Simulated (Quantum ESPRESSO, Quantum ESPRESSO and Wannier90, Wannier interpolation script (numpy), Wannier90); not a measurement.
# 2H MoSe2 monolayer: intrinsic spin Hall effect

Wanted: a Wannier model of 2H MoSe2 monolayer with spin–orbit coupling and its spin Hall conductivity.

Method: PBE, plane waves, spinors with spin–orbit coupling; Wannier interpolation, in Quantum ESPRESSO and Wannier90.

### Step 1. The structure

The cell holds 3 atoms: 1 Mo and 2 Se. Its edges and angles: a = 3.491 Å, b = 3.491 Å, c = 16.550 Å, α = 90.0°, β = 90.0°, γ = 120.0°. own sheet built from covalent radii, 13 A of vacuum; start for a relaxation. Vacuum lies along c.

 

### Step 2. Coarse relaxation

The built sheet is only a guess, so atoms and in-plane cell are relaxed first, cheaply: no spin–orbit coupling and a coarse mesh. The height of the cell is held.

relax.in

```
&control
  calculation = 'vc-relax', prefix = 'w', outdir = './tmp', pseudo_dir = './pseudo', forc_conv_thr = 2e-03, etot_conv_thr = 1e-5, nstep = 45
/
&system
  ibrav = 0, nat = 3, ntyp = 2
  ecutwfc = 77
  occupations = 'smearing', smearing = 'fd', degauss = 0.003675
/
&electrons
  conv_thr = 1e-09, mixing_beta = 0.4, electron_maxstep = 100
/
&ions
/
&cell
  cell_dofree = '2Dxy', press_conv_thr = 2.0
/
CELL_PARAMETERS angstrom
 3.4907600000 0.0000000000 0.0000000000
 -1.7453800000 3.0230870000 0.0000000000
 0.0000000000 0.0000000000 16.5500000000
ATOMIC_SPECIES
 Mo 1.0 Mo.upf
 Se 1.0 Se.upf
ATOMIC_POSITIONS crystal
 Mo 0.0000000000 0.0000000000 0.5000000000
 Se 0.3333333300 0.6666666700 0.6072145300
 Se 0.3333333300 0.6666666700 0.3927854700
K_POINTS automatic
 5 5 1 0 0 0
```

Launch:

```sh
> OMP_NUM_THREADS=1 mpirun -n 4 pw.x -nk 4 -in relax.in > relax.out
```

Output:

```text
[excerpt: banner, timings and solver notes left out]
Program PWSCF v.7.5 starts
     bravais-lattice index     =            0
     lattice parameter (alat)  =       6.5966  a.u.
     unit-cell volume          =    1178.5967 (a.u.)^3
     number of atoms/cell      =            3
     number of atomic types    =            2
     number of electrons       =        46.00
     number of Kohn-Sham states=           28
[...]
Called by electrons:
     Called by c_bands:
     Called by *egterg:
     Called by h_psi:
                                        0.00s GPU  (     875 calls)
     General routines
     Parallel routines
=------------------------------------------------------------------------------=
   JOB DONE.
=------------------------------------------------------------------------------=
=------------------------------------------------------------------------------=
   JOB DONE.
=------------------------------------------------------------------------------=
[key lines of the parts left out:]
!    total energy              =    -625.64948449 Ry
the Fermi energy is     2.2429 ev
convergence has been achieved in  12 iterations
```

Elapsed: 2.6 min, on 4 MPI ranks of Arm Neoverse V1, shared host; 10 min of CPU time.

Over 10 geometries the lattice constant goes from 3.491 to 3.322 Å and the thickness between the outer atoms from 3.55 to 3.34 Å; the total force ends at 0.0041 eV/Å.

### Step 3. Relaxation

A finer mesh and a tighter force limit finish the relaxation; a new start also renews the basis for the changed cell.

relax.in

```
&control
  calculation = 'vc-relax', prefix = 'w', outdir = './tmp', pseudo_dir = './pseudo', forc_conv_thr = 4e-04, etot_conv_thr = 1e-5, nstep = 45
/
&system
  ibrav = 0, nat = 3, ntyp = 2
  ecutwfc = 77
  occupations = 'smearing', smearing = 'fd', degauss = 0.003675
/
&electrons
  conv_thr = 1e-09, mixing_beta = 0.4, electron_maxstep = 100
/
&ions
/
&cell
  cell_dofree = '2Dxy', press_conv_thr = 0.5
/
CELL_PARAMETERS angstrom
 3.3215682603 0.0000000000 0.0000000000
 -1.6607841302 2.8765624939 0.0000000000
 0.0000000000 0.0000000000 16.5500000000
ATOMIC_SPECIES
 Mo 1.0 Mo.upf
 Se 1.0 Se.upf
ATOMIC_POSITIONS crystal
 Mo -0.0000000000 -0.0000000000 0.5000000000
 Se 0.3333333333 0.6666666667 0.6008831438
 Se 0.3333333333 0.6666666667 0.3991168562
K_POINTS automatic
 8 8 1 0 0 0
```

Output:

```text
[excerpt: banner, timings and solver notes left out]
[banner, memory and clock lines left out]
     bravais-lattice index     =            0
     lattice parameter (alat)  =       6.2769  a.u.
     unit-cell volume          =    1067.1159 (a.u.)^3
     number of atoms/cell      =            3
     number of atomic types    =            2
     number of electrons       =        46.00
     number of Kohn-Sham states=           28
[...]
total   stress  (Ry/bohr**3)                   (kbar)     P=       -1.09
  -0.00000212  -0.00000000  -0.00000000           -0.31       -0.00       -0.00
  -0.00000000  -0.00000212  -0.00000000           -0.00       -0.31       -0.00
   0.00000000   0.00000000  -0.00001807            0.00        0.00       -2.66
     XML data file, charge density, pseudopotentials, collected wavefunctions
                                        0.00s GPU  (     869 calls)
                                        0.00s GPU  (     869 calls)
[key lines of the parts left out:]
!    total energy              =    -625.64956077 Ry
the Fermi energy is     2.3070 ev
convergence has been achieved in  12 iterations
```

Elapsed: 2.1 min, on 4 MPI ranks.

Over 7 geometries the lattice constant goes from 3.322 to 3.312 Å and the thickness between the outer atoms from 3.34 to 3.34 Å; the total force ends at 0.0069 eV/Å.

### Step 4. Self-consistent run

Without spin–orbit coupling the spin Hall conductivity of a non-magnetic crystal vanishes, so the run uses two-component states. It also sets the energy scale for the windows of the Wannier step.

scf.in

```
&control
  calculation = 'scf', prefix = 'w', outdir = './tmp', pseudo_dir = './pseudo'
/
&system
  ibrav = 0, nat = 3, ntyp = 2
  ecutwfc = 73
  occupations = 'smearing', smearing = 'fd', degauss = 0.003675
  nbnd = 59
  noncolin = .true., lspinorb = .true.
/
&electrons
  conv_thr = 1e-09, mixing_beta = 0.4, mixing_mode = 'plain', electron_maxstep = 100
/
CELL_PARAMETERS angstrom
 3.31158574 0.00000000 0.00000000
 -1.65579287 2.86791738 0.00000000
 0.00000000 0.00000000 16.55000000
ATOMIC_SPECIES
 Mo 1.0 Mo.upf
 Se 1.0 Se.upf
ATOMIC_POSITIONS crystal
 Mo 0.00000000 0.00000000 0.50000000
 Se 0.33333333 0.66666667 0.60105507
 Se 0.33333333 0.66666667 0.39894493
K_POINTS automatic
 7 7 1 0 0 0
```

Launch:

```sh
> OMP_NUM_THREADS=1 mpirun -n 4 pw.x -nk 4 -in scf.in > scf.out
```

Output:

```text
[excerpt: banner, timings and solver notes left out]
[banner, memory and clock lines left out]
     bravais-lattice index     =            0
     lattice parameter (alat)  =       6.2580  a.u.
     unit-cell volume          =    1060.7114 (a.u.)^3
     number of atoms/cell      =            3
     number of atomic types    =            2
     number of electrons       =        46.00
     number of Kohn-Sham states=           59
     kinetic-energy cutoff     =      73.0000  Ry
     charge density cutoff     =     292.0000  Ry
     scf convergence threshold =      1.0E-09
     mixing beta               =       0.4000
     number of iterations used =            8  plain     mixing
     Exchange-correlation= PBE
                           (   1   4   3   4   0   0   0)
     Non magnetic calculation with spin-orbit
     celldm(1)=   6.257990  celldm(2)=   0.000000  celldm(3)=   0.000000
     celldm(4)=   0.000000  celldm(5)=   0.000000  celldm(6)=   0.000000
     crystal axes: (cart. coord. in units of alat)
               a(1) = (   1.000000   0.000000   0.000000 )
               a(2) = (  -0.500000   0.866025   0.000000 )
               a(3) = (   0.000000   0.000000   4.997606 )
     reciprocal axes: (cart. coord. in units 2 pi/alat)
               b(1) = (  1.000000  0.577350 -0.000000 )
               b(2) = (  0.000000  1.154701  0.000000 )
               b(3) = (  0.000000 -0.000000  0.200096 )
     PseudoPot. # 1 for Mo read from file:
     ./pseudo/Mo.upf
     Pseudo is Norm-conserving + core correction, Zval = 14.0
     Generated using ONCVPSP code by D. R. Hamann
     PseudoPot. # 2 for Se read from file:
     ./pseudo/Se.upf
     Pseudo is Norm-conserving + core correction, Zval = 16.0
     Generated using ONCVPSP code by D. R. Hamann
     atomic species   valence    mass     pseudopotential
     Mo               14.00     1.00000     Mo( 1.00)
     Se               16.00     1.00000     Se( 1.00)
     12 Sym. Ops. (no inversion) found
   Cartesian axes
     site n.     atom                  positions (alat units)
         1        Mo     tau(   1) = (   0.0000000   0.0000000   2.4988029  )
         2        Se     tau(   2) = (  -0.0000000   0.5773503   3.0038363  )
         3        Se     tau(   3) = (  -0.0000000   0.5773503   1.9937695  )
     number of k points=     8  Fermi-Dirac smearing, width (Ry)=  0.0037
                       cart. coord. in units 2pi/alat
        k(    1) = (   0.0000000   0.0000000   0.0000000), wk =   0.0204082
[... cut ...]
   -46.3418 -46.3415 -45.5060 -45.5060 -45.5060 -45.5058 -45.4664 -45.4660
   -45.4658 -45.4657 -45.4444 -45.4443 -45.4430 -45.4429 -35.0384 -35.0347
   -32.5844 -32.5832 -32.5140 -32.5077 -11.8742 -11.8674 -11.2123 -11.2115
    -3.0411  -3.0273  -1.9965  -1.9892  -1.5365  -1.5267  -1.0503  -0.9993
    -0.0993  -0.0063   0.5635   0.7393   0.8720   0.9162   3.2601   3.2880
     3.7252   3.7705   3.7815   3.8677   5.2614   5.2808   7.3758   7.3775
     7.7982   7.7994   8.8260
          k = 0.1429 0.4124 0.0000 ( 11159 PWs)   bands (ev):
   -59.2269 -59.2269 -46.3898 -46.3894 -46.3894 -46.3893 -46.3424 -46.3422
   -46.3415 -46.3410 -45.5052 -45.5049 -45.5049 -45.5048 -45.4666 -45.4660
   -45.4658 -45.4655 -45.4441 -45.4439 -45.4425 -45.4421 -35.0675 -35.0591
   -32.6245 -32.6179 -32.5437 -32.5388 -11.1730 -11.1543 -10.8303 -10.8286
    -3.3494  -3.3459  -2.7022  -2.6208  -2.1097  -2.1020  -1.4472  -1.3866
    -0.4339  -0.3586   0.0621   0.1525   0.9327   1.0680   3.3189   3.3641
     3.7479   3.7779   4.2997   4.3557   5.5047   5.5153   8.3621   8.3809
     8.8600   8.8968   8.9513
          k = 0.1429 0.5774 0.0000 ( 11160 PWs)   bands (ev):
   -59.2232 -59.2232 -46.3897 -46.3892 -46.3892 -46.3890 -46.3426 -46.3423
   -46.3416 -46.3408 -45.5049 -45.5045 -45.5045 -45.5044 -45.4669 -45.4663
   -45.4660 -45.4655 -45.4442 -45.4439 -45.4424 -45.4419 -35.0808 -35.0702
   -32.6498 -32.6378 -32.5494 -32.5469 -10.8002 -10.7738 -10.6324 -10.6304
    -3.7979  -3.7686  -3.2645  -3.1869  -2.1456  -2.1402  -1.4055  -1.3149
    -0.4853  -0.4823  -0.2543  -0.2508   1.2207   1.3630   3.4235   3.4557
     3.9949   4.1240   4.7643   4.7820   5.4149   5.4606   7.2995   7.3274
     9.8063   9.8064   9.8455
          k = 0.2857 0.4949 0.0000 ( 11154 PWs)   bands (ev):
   -59.2223 -59.2223 -46.3898 -46.3892 -46.3891 -46.3889 -46.3424 -46.3420
   -46.3418 -46.3407 -45.5051 -45.5045 -45.5044 -45.5043 -45.4672 -45.4662
   -45.4658 -45.4653 -45.4440 -45.4437 -45.4426 -45.4419 -35.0852 -35.0700
   -32.6410 -32.6166 -32.5737 -32.5702 -10.7295 -10.6907 -10.5770 -10.5744
    -3.3604  -3.2600  -3.2402  -3.1967  -1.9867  -1.9784  -1.6997  -1.6695
    -1.5219  -1.3729  -0.3717  -0.3517   1.3125   1.4761   3.2408   3.2412
     4.1903   4.2129   4.2827   4.4164   5.7660   5.8336   8.0478   8.0906
     8.8892   8.9570  10.0694
     the Fermi energy is     2.3294 ev
!    total energy              =    -625.54801077 Ry
     estimated scf accuracy    <          2.2E-11 Ry
     smearing contrib. (-TS)   =      -0.00000000 Ry
     internal energy E=F+TS    =    -625.54801077 Ry
     The total energy is F=E-TS. E is the sum of the following terms:
     one-electron contribution =   -2223.73841052 Ry
     hartree contribution      =    1108.96876826 Ry
     xc contribution           =    -117.47452823 Ry
     ewald contribution        =     606.69615973 Ry
     convergence has been achieved in  11 iterations
     XML data file, charge density, pseudopotentials, collected wavefunctions
                                        0.00s GPU  (     122 calls)
                                        0.00s GPU  (     122 calls)
```

Elapsed: 65 s, on 4 MPI ranks; 4.3 min of CPU time.

Numbers from this step:

* Fermi energy: 2.329 eV

The run, held to time reversal, converged; its Fermi energy lies at 2.33 eV on this program's zero.

### Step 5. States along a path

A path that lies mostly off the mesh serves as the test of the interpolation.

bands.in

```
&control
  calculation = 'bands', prefix = 'w', outdir = './tmp', pseudo_dir = './pseudo', verbosity = 'low'
/
&system
  ibrav = 0, nat = 3, ntyp = 2
  ecutwfc = 73
  occupations = 'smearing', smearing = 'fd', degauss = 0.003675
  nbnd = 59
  noncolin = .true., lspinorb = .true.
/
&electrons
  conv_thr = 1e-09, mixing_beta = 0.4, mixing_mode = 'plain', electron_maxstep = 100, diago_full_acc = .true.
/
CELL_PARAMETERS angstrom
 3.31158574 0.00000000 0.00000000
 -1.65579287 2.86791738 0.00000000
 0.00000000 0.00000000 16.55000000
ATOMIC_SPECIES
 Mo 1.0 Mo.upf
 Se 1.0 Se.upf
ATOMIC_POSITIONS crystal
 Mo 0.00000000 0.00000000 0.50000000
 Se 0.33333333 0.66666667 0.60105507
 Se 0.33333333 0.66666667 0.39894493
K_POINTS crystal_b
4
 0.00000000 0.00000000 0.00000000 10
 0.50000000 -0.00000000 0.00000000 10
 0.33333333 0.33333333 0.00000000 10
 0.00000000 0.00000000 0.00000000 10
```

Launch:

```sh
> OMP_NUM_THREADS=1 mpirun -n 4 pw.x -nk 4 -in bands.in > bands.out
```

Output:

```text
[excerpt: banner, timings and solver notes left out]
[banner, memory and clock lines left out]
     bravais-lattice index     =            0
     lattice parameter (alat)  =       6.2580  a.u.
     unit-cell volume          =    1060.7114 (a.u.)^3
     number of atoms/cell      =            3
     number of atomic types    =            2
     number of electrons       =        46.00
     number of Kohn-Sham states=           59
     kinetic-energy cutoff     =      73.0000  Ry
     charge density cutoff     =     292.0000  Ry
     Exchange-correlation= PBE
[...]
-46.3419 -46.3419 -45.5078 -45.5078 -45.5071 -45.5071 -45.4668 -45.4668
   -45.4650 -45.4650 -45.4444 -45.4444 -45.4442 -45.4442 -35.0034 -35.0034
   -32.5633 -32.5633 -32.4400 -32.4400 -12.6162 -12.6162 -11.6207 -11.6207
    -3.8099  -3.8099  -0.5934  -0.5934  -0.5487  -0.5487  -0.2419  -0.2419
     0.3251   0.3251   0.5247   0.5247   1.3074   1.3074   4.2796   4.2796
     4.5388   4.5388   4.5449   4.5449   4.7563   4.7563   6.1774   6.1774
     6.7149   6.7149   7.3097
     XML data file, pseudopotentials, collected wavefunctions
                                        0.00s GPU  (     398 calls)
                                        0.00s GPU  (     398 calls)
```

Wall time 3.8 min (4 MPI ranks); 15 min of CPU time.

### Step 6. States on the Wannier mesh

This interface needs every point of a uniform mesh, without symmetry, and many empty states for the outer window.

nscf.in

```
&control
  calculation = 'nscf', prefix = 'w', outdir = './tmp', pseudo_dir = './pseudo', verbosity = 'low'
/
&system
  ibrav = 0, nat = 3, ntyp = 2
  ecutwfc = 73
  occupations = 'smearing', smearing = 'fd', degauss = 0.003675
  nbnd = 122
  noncolin = .true., lspinorb = .true.
  nosym = .true., noinv = .true.
/
&electrons
  conv_thr = 1e-09, mixing_beta = 0.4, mixing_mode = 'plain', electron_maxstep = 100, diago_full_acc = .true.
/
CELL_PARAMETERS angstrom
 3.31158574 0.00000000 0.00000000
 -1.65579287 2.86791738 0.00000000
 0.00000000 0.00000000 16.55000000
ATOMIC_SPECIES
 Mo 1.0 Mo.upf
 Se 1.0 Se.upf
ATOMIC_POSITIONS crystal
 Mo 0.00000000 0.00000000 0.50000000
 Se 0.33333333 0.66666667 0.60105507
 Se 0.33333333 0.66666667 0.39894493
K_POINTS crystal
25
 0.0000000000 0.0000000000 0.0000000000 0.04000000
 0.0000000000 0.2000000000 0.0000000000 0.04000000
 0.0000000000 0.4000000000 0.0000000000 0.04000000
 ... (the rest of the uniform mesh)
```

Launch:

```sh
> OMP_NUM_THREADS=1 mpirun -n 4 pw.x -nk 4 -in nscf.in > nscf.out
```

Output:

```text
[excerpt: banner, timings and solver notes left out]
[banner, memory and clock lines left out]
     bravais-lattice index     =            0
     lattice parameter (alat)  =       6.2580  a.u.
     unit-cell volume          =    1060.7114 (a.u.)^3
     number of atoms/cell      =            3
     number of atomic types    =            2
     number of electrons       =        46.00
     number of Kohn-Sham states=          122
     kinetic-energy cutoff     =      73.0000  Ry
     charge density cutoff     =     292.0000  Ry
[...]
17.0693  17.0771  17.1373  17.1439  17.4103  17.4112  17.6839  17.6933
    18.9970  19.0086  19.5287  19.5430  19.7565  19.7981  20.1113  20.1160
    20.3696  20.3805  21.1400  21.1703  21.6636  21.6679  22.1075  22.1369
    22.1484  22.1521  22.7014  22.7224  22.8720  22.8786  23.7407  23.7497
    24.1530  24.1965
     the Fermi energy is     2.3158 ev
     (compare with:     2.3294 eV, computed in scf)
     XML data file, pseudopotentials, collected wavefunctions
                                        0.00s GPU  (     467 calls)
                                        0.00s GPU  (     467 calls)
```

Run time: 9.4 min. Hardware: 4 MPI ranks.

### Step 7. The interface to Wannier90

Overlaps between neighbouring points give spreads and the position operator; the spin matrices serve the spin current.

pw2wan.in

```
&inputpp
  outdir = './tmp', prefix = 'w', seedname = 'w'
  write_mmn = .true., write_amn = .true., write_spn = .true., spn_formatted = .true.
/
```

Launch:

```sh
> OMP_NUM_THREADS=1 mpirun -n 4 pw2wannier90.x -in pw2wan.in > pw2wannier90.out
```

Output:

```text
[excerpt: banner, timings and solver notes left out]
[banner, memory and clock lines left out]
     Reading nscf_save data
     ./tmp/w.save/
     IMPORTANT: XC functional enforced from input :
     Exchange-correlation= PBE
                           (   1   4   3   4   0   0   0)
     Any further DFT definition will be discarded
     Please, verify this is what you really want
     Reading collected, re-writing distributed wavefunctions
      Spin CASE ( non-collinear )
  Wannier mode is: standalone
  -----------------
  *** Reading nnkp
  -----------------
[...]
0.000000    0.000000    2.498803  2  1  1    1.000000
[... cut ...]
  *** Compute  A projections
  Number of local k points =       25
  AMN calculated
  ---------------
  *** Compute  M
  ---------------
  Number of local k points =       25
  MMN calculated
  ------------------
  *** Compute  Spin
  ------------------
  Number of local k points =       25
  SPIN calculated
  *** Orbital terms are not computed
  *** SHC terms are not computed
  ----------------
  *** Write bands
  ----------------
  *** Plot info is not printed
  *** Parity info is not printed
  ------------
  *** Stop pp
  ------------
     Internal routines:
     Internal routines:
```

Elapsed: 54 s, on 4 MPI ranks.

[end of part 1 of 2]

[Logs and program files are shortened in this print: banners, set-up blocks, solver, clock and traceback lines can be left out without a mark of their own.]

[Logs are printed without paths, hosts, clocks, repeated set-up lines and the standing remarks that a program may print on its own settings, such as how far it seeks lower states.]

[Hosts, paths, dates, database ids (printed as entryN), source tags and the programs' standing remarks are cut or masked in the printed files.]

[Where a cell is said to come from a database of computed structures, the database is the Materials Project.]

[Lattice constants of own cells that a recipe calls measured were typed without a cited source.]
